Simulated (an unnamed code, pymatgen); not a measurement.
## Simulating diffraction from CaIn2Si2

Aim: the powder lines of CaIn2Si2, from the structure by a short script. The structure is made up (other elements in a known structure type) and was relaxed with DFT (r2SCAN) in that symmetry; it need not be stable.

Library: pymatgen 2026.9.24; kinematic powder X-ray diffraction, neutral independent atoms without anomalous dispersion, Lorentz-polarisation factor of an unpolarised beam without monochromator. For the neutron runs: kinematic powder neutron diffraction, constant wavelength, bound coherent scattering lengths of natural elements, Lorentz factor 1/(sin² θ cos θ), nuclear scattering alone.

## Run 1: Mo Kα1 X-rays, λ = 0.7093 Å

File POSCAR:

```
sample
1.0
    4.9559848000     0.0000000000     0.0000000000
    0.0000000000     4.9559848000     0.0000000000
    0.0000000000     0.0000000000     9.5808375700
In Ca Si
4 2 4
Direct
0.50000000 0.00000000 0.25000000
0.00000000 0.50000000 0.25000000
0.00000000 0.50000000 0.75000000
0.50000000 0.00000000 0.75000000
0.00000000 0.00000000 0.00000000
0.50000000 0.50000000 0.50000000
0.00000000 0.00000000 0.37671000
0.50000000 0.50000000 0.12329000
0.50000000 0.50000000 0.87671000
0.00000000 0.00000000 0.62329000
```

run.py:

```python
from pymatgen.analysis.diffraction.xrd import XRDCalculator
from pymatgen.core import Structure

s = Structure.from_file("POSCAR")
print(s.composition.formula, "|", len(s), "sites | density %.3f g/cm^3" % s.density)
calc = XRDCalculator(wavelength="MoKa1", debye_waller_factors={"In": 1.19, "Ca": 1.12, "Si": 1.23})
pat = calc.get_pattern(s, two_theta_range=(0, 35))
rows = sorted(zip(pat.y, pat.x, pat.d_hkls, pat.hkls), key=lambda r: -r[0])[:25]
print("the strongest lines\n     I   2theta       d  hkl")
for i, tt, d, hkls in rows:
    print("%6.1f %8.3f %7.4f  " % (i, tt, d) + " ".join("(" + " ".join(map(str, h["hkl"])) + ")x%d" % h["multiplicity"] for h in hkls))
```

```console
$ python run.py
```

```text
Ca2 In4 Si4 | 10 sites | density 4.599 g/cm^3
the strongest lines
     I   2theta       d  hkl
 100.0   14.407  2.8284  (1 1 2)x8
  49.7   16.457  2.4780  (2 0 0)x4
  42.7    8.491  4.7904  (0 0 2)x2
  28.1   20.663  1.9775  (1 1 4)x8
  26.0   27.548  1.4895  (3 1 2)x16
  23.1   18.545  2.2010  (2 0 2)x8
  19.4   11.617  3.5044  (1 1 0)x4
  16.7   23.355  1.7522  (2 2 0)x4
  13.7   23.768  1.7222  (2 0 4)x8
  13.3   31.380  1.3114  (3 1 4)x16
  11.4   28.254  1.4531  (1 1 6)x8
   9.8   17.030  2.3952  (0 0 4)x2
   9.1   24.892  1.6456  (2 2 2)x8
   7.5   15.183  2.6845  (1 0 3)x8
   6.7   29.047  1.4142  (2 2 4)x8
   4.6   33.266  1.2390  (4 0 0)x4
   4.5   30.641  1.3423  (2 0 6)x8
   4.4   22.463  1.8208  (2 1 3)x16
   3.9   26.158  1.5672  (3 1 0)x8
   2.7   34.394  1.1995  (4 0 2)x8
   2.7   34.974  1.1802  (2 2 6)x8
   2.2   22.891  1.7872  (1 0 5)x8
   2.1   25.665  1.5968  (0 0 6)x2
   2.1   28.324  1.4495  (2 1 5)x16
   2.0   34.451  1.1976  (0 0 8)x2
```

It took 1.6 s on 4 threads of Arm Neoverse V1 (shared host), peak memory 0.17 GiB.

25 lines are printed; the strongest is 112 at 14.41° (d = 2.828 Å).

## Run 2: neutrons of λ = 1.909 Å (absorption by In left out)

Contents of sample.cif:

```cif
data_sample
_cell_length_a 4.95598
_cell_length_b 4.95598
_cell_length_c 9.58084
_cell_angle_alpha 90.0000
_cell_angle_beta 90.0000
_cell_angle_gamma 90.0000
_space_group_name_H-M_alt 'I4/mmm'
_space_group_IT_number 139
loop_
_space_group_symop_operation_xyz
  'x,y,z'
  '-x,-y,-z'
  '-y,x,z'
  'y,-x,-z'
  '-x,-y,z'
  'x,y,-z'
  'y,-x,z'
  '-y,x,-z'
  'x,-y,-z'
  '-x,y,z'
  '-y,-x,-z'
  'y,x,z'
  '-x,y,-z'
  'x,-y,z'
  'y,x,-z'
  '-y,-x,z'
  'x+1/2,y+1/2,z+1/2'
  '-x+1/2,-y+1/2,-z+1/2'
  '-y+1/2,x+1/2,z+1/2'
  'y+1/2,-x+1/2,-z+1/2'
  '-x+1/2,-y+1/2,z+1/2'
  'x+1/2,y+1/2,-z+1/2'
  'y+1/2,-x+1/2,z+1/2'
  '-y+1/2,x+1/2,-z+1/2'
  'x+1/2,-y+1/2,-z+1/2'
  '-x+1/2,y+1/2,z+1/2'
  '-y+1/2,-x+1/2,-z+1/2'
  'y+1/2,x+1/2,z+1/2'
  '-x+1/2,y+1/2,-z+1/2'
  'x+1/2,-y+1/2,z+1/2'
  'y+1/2,x+1/2,-z+1/2'
  '-y+1/2,-x+1/2,z+1/2'
loop_
_atom_site_label
_atom_site_type_symbol
_atom_site_fract_x
_atom_site_fract_y
_atom_site_fract_z
_atom_site_occupancy
  In1 In 0.500000 0.000000 0.250000 1
  Ca1 Ca 0.000000 0.000000 0.000000 1
  Si1 Si 0.000000 0.000000 0.37671 1
```

Contents of run.py:

```python
from pymatgen.analysis.diffraction.neutron import NDCalculator
from pymatgen.core import Structure

s = Structure.from_file("sample.cif")
print(s.composition.formula, "|", len(s), "sites | density %.3f g/cm^3" % s.density)
calc = NDCalculator(wavelength=1.909)
pat = calc.get_pattern(s, two_theta_range=(10, 125))
print("2theta      d       I   hkl x multiplicity")
for tt, d, i, hkls in zip(pat.x, pat.d_hkls, pat.y, pat.hkls):
    if i >= 2:
        print("%7.3f %7.4f %7.2f  " % (tt, d, i) + " ".join("(" + " ".join(map(str, h["hkl"])) + ")x%d" % h["multiplicity"] for h in hkls))
```

```console
$ python run.py
```

```text
Ca2 In4 Si4 | 10 sites | density 4.599 g/cm^3
2theta      d       I   hkl x multiplicity
 22.986  4.7904    4.17  (0 0 2)x2
 25.047  4.4019    2.02  (1 0 1)x8
 31.611  3.5044   10.18  (1 1 0)x4
 39.446  2.8284   96.83  (1 1 2)x8
 41.655  2.6845   55.89  (1 0 3)x8
 45.311  2.4780  100.00  (2 0 0)x4
 46.969  2.3952    2.17  (0 0 4)x2
 51.402  2.2010    3.83  (2 0 2)x8
 57.723  1.9775   41.30  (1 1 4)x8
 63.230  1.8208   56.44  (2 1 3)x16
 64.561  1.7872   30.08  (1 0 5)x8
 66.014  1.7522   55.02  (2 2 0)x4
 67.316  1.7222    4.94  (2 0 4)x8
 70.907  1.6456    2.37  (2 2 2)x8
 75.040  1.5672    4.94  (3 1 0)x8
 79.704  1.4895   65.86  (3 1 2)x16
 81.160  1.4673   20.55  (3 0 3)x8
 82.125  1.4531   28.51  (1 1 6)x8
 82.368  1.4495   44.46  (2 1 5)x16
 84.900  1.4142    3.76  (2 2 4)x8
 90.651  1.3423    2.71  (2 0 6)x8
 93.409  1.3114   46.40  (3 1 4)x16
 98.226  1.2626   35.30  (3 2 3)x16
 99.436  1.2512   19.28  (3 0 5)x8
100.776  1.2390   36.19  (4 0 0)x4
105.691  1.1976   17.79  (0 0 8)x2
107.946  1.1802    2.51  (2 2 6)x8
114.504  1.1349   27.13  (3 3 2)x8
114.760  1.1333    3.75  (1 1 8)x8
116.092  1.1250   34.67  (4 1 3)x16
117.161  1.1185   48.86  (3 1 6)x16
117.431  1.1169   38.25  (3 2 5)x16
118.929  1.1082   72.65  (4 2 0)x8
120.304  1.1005    3.38  (4 0 4)x8
124.272  1.0797    3.55  (4 2 2)x16
124.554  1.0783   74.91  (2 0 8)x8
```

It took 1.4 s on 4 threads of Arm Neoverse V1, with other jobs on the host, peak memory 0.17 GiB.

36 lines are printed; the strongest is 200 at 45.31° (d = 2.478 Å).

**Reading.** The cell of run 1 is tetragonal, I4/mmm. All indices obey h+k+l=2n, so the lattice is body-centred (I). The space group sets no further condition on zones or rows. Absences alone leave I4, I-4, I4/m, I422, I4mm, I-4m2, I-42m and I4/mmm; intensities must choose among them.

[Logs are printed without paths, hosts, clocks, repeated set-up lines and the standing remarks that a program may print on its own settings, such as how far it seeks lower states.]

[A formula made up here can match a known compound.]
